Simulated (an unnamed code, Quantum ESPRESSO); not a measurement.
# Charging Ir(111), 5 layers, part 3 of 6

How does the Fermi level of Ir(111), 5 layers move as charge is added against a counter-electrode?

Quantum ESPRESSO 7.5; plane-wave DFT, LDA, GBRV ultrasoft pseudopotentials; geometry by the unnamed code with PAW datasets.

So far. Step 3 (SCF with pw.x: charge -0.0192 e): Gauss's law asks for a slope of 180.95 q/A = -0.544 eV/Å in the gap; the run gives -0.546. Step 4 (Self-consistent run: charge -0.0096 e): The electrode's potential over the Fermi level goes from 3.541 to 4.711 eV, the far face's from 5.880 to 5.888 eV.

## Step 5: Self-consistent run

Input file q2.in:

```
&control
  prefix = 'q2'
  outdir = './out'
  pseudo_dir = './pseudo'
  calculation = 'scf'
  tprnfor = .true.
/
&system
  ibrav = 0
  nat = 5
  ntyp = 1
  ecutwfc = 40
  ecutrho = 200
  occupations = 'smearing'
  smearing = 'mv'
  degauss = 0.02
  assume_isolated = 'esm'
  esm_bc = 'bc3'
  tot_charge = 0.0
/
&electrons
  conv_thr = 1e-08
  mixing_beta = 0.4
  electron_maxstep = 120
  mixing_mode = 'local-TF'
  startingpot = 'file'
/
ATOMIC_SPECIES
  Ir  192.2170  ir_lda_v1.2.uspp.F.UPF
CELL_PARAMETERS angstrom
  2.71529003979442 0.00000000000000 0.00000000000000
  1.35764501989721 2.35151015310483 0.00000000000000
  0.00000000000000 0.00000000000000 23.86810013480000
ATOMIC_POSITIONS crystal
  Ir  0.666666666667 0.666666666667 -0.123053817700
  Ir  0.000000000000 0.000000000000 -0.030167286200
  Ir  0.333333333333 0.333333333333 0.062719245200
  Ir  0.666666666667 0.666666666667 0.156571309761
  Ir  0.000000000000 0.000000000000 0.248744592544
K_POINTS automatic
  12 12 1 0 0 0
```

Command:

```sh
cp -r out/q1.save out/q2.save
OMP_NUM_THREADS=1 mpirun -n 4 pw.x -nk 4 -in q2.in > q2.out
```

Output:

```text
[banner, memory and clock lines left out]
Program PWSCF v.7.5 starts
[...]
Message from routine setup:
[...]
number of electrons       =        75.00
     number of Kohn-Sham states=           46
     kinetic-energy cutoff     =      40.0000  Ry
     charge density cutoff     =     200.0000  Ry
[...]
number of k points=    19  Marzari-Vanderbilt smearing, width (Ry)=  0.0200
[...]
Dense  grid:    49181 G-vectors     FFT dimensions: (  24,  24, 216)
[...]
The initial density is read from file :
[...]
negative rho (up, down):  1.569E+00 0.000E+00
     Starting wfcs are   60 randomized atomic wfcs
[...]
negative rho (up, down):  1.570E+00 0.000E+00
[...]
estimated scf accuracy    <       6.46862640 Ry
[...]
negative rho (up, down):  1.570E+00 0.000E+00
[...]
estimated scf accuracy    <       0.62805454 Ry
[...]
negative rho (up, down):  1.570E+00 0.000E+00
[...]
estimated scf accuracy    <       0.01043758 Ry
[...]
negative rho (up, down):  1.569E+00 0.000E+00
[...]
estimated scf accuracy    <       0.00259332 Ry
[...]
negative rho (up, down):  1.568E+00 0.000E+00
[...]
estimated scf accuracy    <       0.00886710 Ry
[...]
negative rho (up, down):  1.568E+00 0.000E+00
[...]
estimated scf accuracy    <       0.01500312 Ry
[...]
negative rho (up, down):  1.568E+00 0.000E+00
[...]
estimated scf accuracy    <       0.00847272 Ry
[...]
negative rho (up, down):  1.568E+00 0.000E+00
[...]
estimated scf accuracy    <       0.00096406 Ry
[...]
negative rho (up, down):  1.568E+00 0.000E+00
[...]
estimated scf accuracy    <       0.00188155 Ry
[...]
negative rho (up, down):  1.568E+00 0.000E+00
[...]
estimated scf accuracy    <       0.00102196 Ry
[...]
negative rho (up, down):  1.568E+00 0.000E+00
[...]
estimated scf accuracy    <       0.00011235 Ry
[...]
negative rho (up, down):  1.568E+00 0.000E+00
[...]
estimated scf accuracy    <       0.00002906 Ry
[...]
negative rho (up, down):  1.568E+00 0.000E+00
[...]
estimated scf accuracy    <       0.00010873 Ry
[...]
negative rho (up, down):  1.569E+00 0.000E+00
[...]
estimated scf accuracy    <       0.00006778 Ry
[...]
negative rho (up, down):  1.569E+00 0.000E+00
[...]
estimated scf accuracy    <       0.00007234 Ry
[...]
negative rho (up, down):  1.568E+00 0.000E+00
[...]
estimated scf accuracy    <       0.00001295 Ry
[...]
negative rho (up, down):  1.569E+00 0.000E+00
[...]
estimated scf accuracy    <       0.00000228 Ry
[...]
negative rho (up, down):  1.569E+00 0.000E+00
[...]
estimated scf accuracy    <       0.00000081 Ry
[...]
negative rho (up, down):  1.569E+00 0.000E+00
[...]
estimated scf accuracy    <       0.00000101 Ry
[...]
negative rho (up, down):  1.569E+00 0.000E+00
[...]
estimated scf accuracy    <       0.00000034 Ry
[...]
negative rho (up, down):  1.569E+00 0.000E+00
[...]
estimated scf accuracy    <       0.00000021 Ry
[...]
negative rho (up, down):  1.569E+00 0.000E+00
[...]
estimated scf accuracy    <       0.00000005 Ry
[...]
negative rho (up, down):  1.569E+00 0.000E+00
[...]
estimated scf accuracy    <       0.00000003 Ry
[...]
negative rho (up, down):  1.569E+00 0.000E+00
[...]
estimated scf accuracy    <       0.00000001 Ry
[...]
negative rho (up, down):  1.569E+00 0.000E+00
[...]
the Fermi energy is    -5.8934 ev
!    total energy              =    -909.24713088 Ry
     estimated scf accuracy    <          8.5E-09 Ry
     smearing contrib. (-TS)   =       0.00171972 Ry
     internal energy E=F+TS    =    -909.24885060 Ry
[...]
one-electron contribution = -100842.38689454 Ry
     hartree contribution      =   50408.32988550 Ry
     xc contribution           =    -251.02825476 Ry
     ewald contribution        =   49775.83641321 Ry
     convergence has been achieved in  25 iterations
     negative rho (up, down):  1.569E+00 0.000E+00
[...]
Total force =     0.044118     Total SCF correction =     0.001178
[...]
```

This step gave:

* Fermi energy: -5.893 eV
* vacuum line at the lower end of the cell, over the Fermi level: 5.900 eV
* slope of the potential above: 9.70e-5 eV/Å
* vacuum line at the upper end of the cell, over the Fermi level: 5.893 eV

The run needed 25 iterations to bring the estimated error under 1e-08 Ry.

The electrode's potential over the Fermi level goes from 4.711 to 5.893 eV, the far face's from 5.888 to 5.900 eV.

## Step 6: Ground state: charge 0.0096 e

q3.in is the input of step 5 with these lines changed:

```diff
@@ -1,3 +1,3 @@
 &control
-  prefix = 'q2'
+  prefix = 'q3'
   outdir = './out'
@@ -18,3 +18,3 @@
   esm_bc = 'bc3'
-  tot_charge = 0.0
+  tot_charge = 0.0096
 /
```

Command:

```sh
cp -r out/q2.save out/q3.save
OMP_NUM_THREADS=1 mpirun -n 4 pw.x -nk 4 -in q3.in > q3.out
```

Output:

```text
[banner, memory and clock lines left out]
Program PWSCF v.7.5 starts
[...]
Message from routine setup:
[...]
number of electrons       =        74.99
     number of Kohn-Sham states=           45
     kinetic-energy cutoff     =      40.0000  Ry
     charge density cutoff     =     200.0000  Ry
[...]
number of k points=    19  Marzari-Vanderbilt smearing, width (Ry)=  0.0200
[...]
Dense  grid:    49181 G-vectors     FFT dimensions: (  24,  24, 216)
[...]
The initial density is read from file :
[...]
negative rho (up, down):  1.569E+00 0.000E+00
     Starting wfcs are   60 randomized atomic wfcs
[...]
negative rho (up, down):  1.570E+00 0.000E+00
[...]
estimated scf accuracy    <       6.39074430 Ry
[...]
negative rho (up, down):  1.570E+00 0.000E+00
[...]
estimated scf accuracy    <       0.61527659 Ry
[...]
negative rho (up, down):  1.570E+00 0.000E+00
[...]
estimated scf accuracy    <       0.01025455 Ry
[...]
negative rho (up, down):  1.569E+00 0.000E+00
[...]
estimated scf accuracy    <       0.00258241 Ry
[...]
negative rho (up, down):  1.568E+00 0.000E+00
[...]
estimated scf accuracy    <       0.00898127 Ry
[...]
negative rho (up, down):  1.568E+00 0.000E+00
[...]
estimated scf accuracy    <       0.01481572 Ry
[...]
negative rho (up, down):  1.568E+00 0.000E+00
[...]
estimated scf accuracy    <       0.01220174 Ry
[...]
negative rho (up, down):  1.568E+00 0.000E+00
[...]
estimated scf accuracy    <       0.00014560 Ry
[...]
negative rho (up, down):  1.568E+00 0.000E+00
[...]
estimated scf accuracy    <       0.00190224 Ry
[...]
negative rho (up, down):  1.569E+00 0.000E+00
[...]
estimated scf accuracy    <       0.00020897 Ry
[...]
negative rho (up, down):  1.569E+00 0.000E+00
[...]
estimated scf accuracy    <       0.00171449 Ry
[...]
negative rho (up, down):  1.569E+00 0.000E+00
[...]
estimated scf accuracy    <       0.00050940 Ry
[...]
negative rho (up, down):  1.569E+00 0.000E+00
[...]
estimated scf accuracy    <       0.00006991 Ry
[...]
negative rho (up, down):  1.569E+00 0.000E+00
[...]
estimated scf accuracy    <       0.00001748 Ry
[...]
negative rho (up, down):  1.569E+00 0.000E+00
[...]
estimated scf accuracy    <       0.00000285 Ry
[...]
negative rho (up, down):  1.569E+00 0.000E+00
[...]
estimated scf accuracy    <       0.00000285 Ry
[...]
negative rho (up, down):  1.569E+00 0.000E+00
[...]
estimated scf accuracy    <       0.00000197 Ry
[...]
negative rho (up, down):  1.569E+00 0.000E+00
[...]
estimated scf accuracy    <       0.00000086 Ry
[...]
negative rho (up, down):  1.569E+00 0.000E+00
[...]
estimated scf accuracy    <       0.00000059 Ry
[...]
negative rho (up, down):  1.569E+00 0.000E+00
[...]
estimated scf accuracy    <       0.00000116 Ry
[...]
negative rho (up, down):  1.569E+00 0.000E+00
[...]
estimated scf accuracy    <       0.00000009 Ry
[...]
negative rho (up, down):  1.569E+00 0.000E+00
[...]
estimated scf accuracy    <       0.00000003 Ry
[...]
negative rho (up, down):  1.569E+00 0.000E+00
[...]
estimated scf accuracy    <       0.00000004 Ry
[...]
negative rho (up, down):  1.569E+00 0.000E+00
[...]
estimated scf accuracy    <       0.00000003 Ry
[...]
negative rho (up, down):  1.569E+00 0.000E+00
[...]
estimated scf accuracy    <       0.00000004 Ry
[...]
negative rho (up, down):  1.569E+00 0.000E+00
[...]
the Fermi energy is    -7.0852 ev
!    total energy              =    -909.24252710 Ry
     estimated scf accuracy    <          3.8E-09 Ry
     smearing contrib. (-TS)   =       0.00173006 Ry
     internal energy E=F+TS    =    -909.24425717 Ry
[...]
one-electron contribution = -100835.78363152 Ry
     hartree contribution      =   50401.72630847 Ry
     xc contribution           =    -251.02334733 Ry
     ewald contribution        =   49775.83641321 Ry
     convergence has been achieved in  26 iterations
     negative rho (up, down):  1.569E+00 0.000E+00
[...]
Total force =     0.044249     Total SCF correction =     0.000549
[...]
```

Read from the output:

```
Fermi energy                                                   : -7.085 eV
vacuum line at the lower end of the cell, over the Fermi level : 5.890 eV
slope of the potential above                                   : 0.2734 eV/Å
vacuum line at the upper end of the cell, over the Fermi level : 7.086 eV
```

The electrode's potential over the Fermi level goes from 5.893 to 7.086 eV, the far face's from 5.900 to 5.890 eV.

## Step 7: Ground state: charge 0.0192 e

q4.in is the input of step 6 with these lines changed:

```diff
@@ -1,3 +1,3 @@
 &control
-  prefix = 'q3'
+  prefix = 'q4'
   outdir = './out'
@@ -18,3 +18,3 @@
   esm_bc = 'bc3'
-  tot_charge = 0.0096
+  tot_charge = 0.0192
 /
```

Command:

```sh
cp -r out/q3.save out/q4.save
OMP_NUM_THREADS=1 mpirun -n 4 pw.x -nk 4 -in q4.in > q4.out
```

Output:

```text
[banner, memory and clock lines left out]
Program PWSCF v.7.5 starts
[...]
Message from routine setup:
[...]
number of electrons       =        74.98
     number of Kohn-Sham states=           45
     kinetic-energy cutoff     =      40.0000  Ry
     charge density cutoff     =     200.0000  Ry
[...]
number of k points=    19  Marzari-Vanderbilt smearing, width (Ry)=  0.0200
[...]
Dense  grid:    49181 G-vectors     FFT dimensions: (  24,  24, 216)
[...]
The initial density is read from file :
[...]
negative rho (up, down):  1.569E+00 0.000E+00
     Starting wfcs are   60 randomized atomic wfcs
[...]
negative rho (up, down):  1.570E+00 0.000E+00
[...]
estimated scf accuracy    <       6.50724730 Ry
[...]
negative rho (up, down):  1.570E+00 0.000E+00
[...]
estimated scf accuracy    <       0.64342171 Ry
[...]
negative rho (up, down):  1.570E+00 0.000E+00
[...]
estimated scf accuracy    <       0.01027650 Ry
[...]
negative rho (up, down):  1.569E+00 0.000E+00
[...]
estimated scf accuracy    <       0.00426592 Ry
[...]
negative rho (up, down):  1.568E+00 0.000E+00
[...]
estimated scf accuracy    <       0.00602832 Ry
[...]
negative rho (up, down):  1.568E+00 0.000E+00
[...]
estimated scf accuracy    <       0.01260154 Ry
[...]
negative rho (up, down):  1.568E+00 0.000E+00
[...]
estimated scf accuracy    <       0.00952478 Ry
[...]
negative rho (up, down):  1.568E+00 0.000E+00
[...]
estimated scf accuracy    <       0.00015452 Ry
[...]
negative rho (up, down):  1.568E+00 0.000E+00
[...]
estimated scf accuracy    <       0.00134865 Ry
[...]
negative rho (up, down):  1.569E+00 0.000E+00
[...]
estimated scf accuracy    <       0.00047568 Ry
[...]
negative rho (up, down):  1.569E+00 0.000E+00
[...]
estimated scf accuracy    <       0.00146816 Ry
[...]
negative rho (up, down):  1.569E+00 0.000E+00
[...]
estimated scf accuracy    <       0.00058750 Ry
[...]
negative rho (up, down):  1.569E+00 0.000E+00
[...]
estimated scf accuracy    <       0.00009427 Ry
[...]
negative rho (up, down):  1.569E+00 0.000E+00
[...]
estimated scf accuracy    <       0.00004234 Ry
[...]
negative rho (up, down):  1.569E+00 0.000E+00
[...]
estimated scf accuracy    <       0.00002394 Ry
[...]
negative rho (up, down):  1.569E+00 0.000E+00
[...]
estimated scf accuracy    <       0.00000655 Ry
[...]
negative rho (up, down):  1.569E+00 0.000E+00
[...]
estimated scf accuracy    <       0.00000243 Ry
[...]
negative rho (up, down):  1.569E+00 0.000E+00
[...]
estimated scf accuracy    <       0.00000757 Ry
[...]
negative rho (up, down):  1.569E+00 0.000E+00
[...]
estimated scf accuracy    <       0.00000308 Ry
[...]
negative rho (up, down):  1.569E+00 0.000E+00
[...]
estimated scf accuracy    <       0.00000029 Ry
[...]
negative rho (up, down):  1.569E+00 0.000E+00
[...]
estimated scf accuracy    <       0.00000022 Ry
[...]
negative rho (up, down):  1.569E+00 0.000E+00
[...]
estimated scf accuracy    <       0.00000058 Ry
[...]
negative rho (up, down):  1.569E+00 0.000E+00
[...]
estimated scf accuracy    <       0.00000059 Ry
[...]
negative rho (up, down):  1.569E+00 0.000E+00
[...]
estimated scf accuracy    <       0.00000003 Ry
[...]
negative rho (up, down):  1.569E+00 0.000E+00
[...]
estimated scf accuracy    <       0.00000008 Ry
[...]
negative rho (up, down):  1.569E+00 0.000E+00
[...]
estimated scf accuracy    <       0.00000007 Ry
[...]
negative rho (up, down):  1.569E+00 0.000E+00
[...]
estimated scf accuracy    <       0.00000001 Ry
[...]
negative rho (up, down):  1.569E+00 0.000E+00
[...]
estimated scf accuracy    <       0.00000001 Ry
[...]
negative rho (up, down):  1.569E+00 0.000E+00
[...]
the Fermi energy is    -8.2864 ev
!    total energy              =    -909.23708979 Ry
     estimated scf accuracy    <          6.2E-09 Ry
     smearing contrib. (-TS)   =       0.00174030 Ry
     internal energy E=F+TS    =    -909.23883009 Ry
[...]
one-electron contribution = -100829.18645907 Ry
     hartree contribution      =   50395.12943347 Ry
     xc contribution           =    -251.01821770 Ry
     ewald contribution        =   49775.83641321 Ry
     convergence has been achieved in  29 iterations
     negative rho (up, down):  1.569E+00 0.000E+00
[...]
Total force =     0.044221     Total SCF correction =     0.000852
[...]
```

This step gave:

```
Fermi energy                                                   : -8.286 eV
vacuum line at the lower end of the cell, over the Fermi level : 5.900 eV
slope of the potential above                                   : 0.5467 eV/Å
vacuum line at the upper end of the cell, over the Fermi level : 8.289 eV
```

The electrode's potential over the Fermi level goes from 7.086 to 8.289 eV, the far face's from 5.890 to 5.900 eV.

(Continued in part 4 of 6.)

[Logs are printed without paths, hosts, clocks, repeated set-up lines and the standing remarks that a program may print on its own settings, such as how far it seeks lower states.]

[Hosts, paths, dates, database ids (printed as entryN), source tags and the programs' standing remarks are cut or masked in the printed files.]

[Maps of the electrostatic potential energy from the unnamed code leave out the sawtooth potential of an applied field or a dipole correction, so their vacuum need not be flat; planar profiles and work functions include it.]
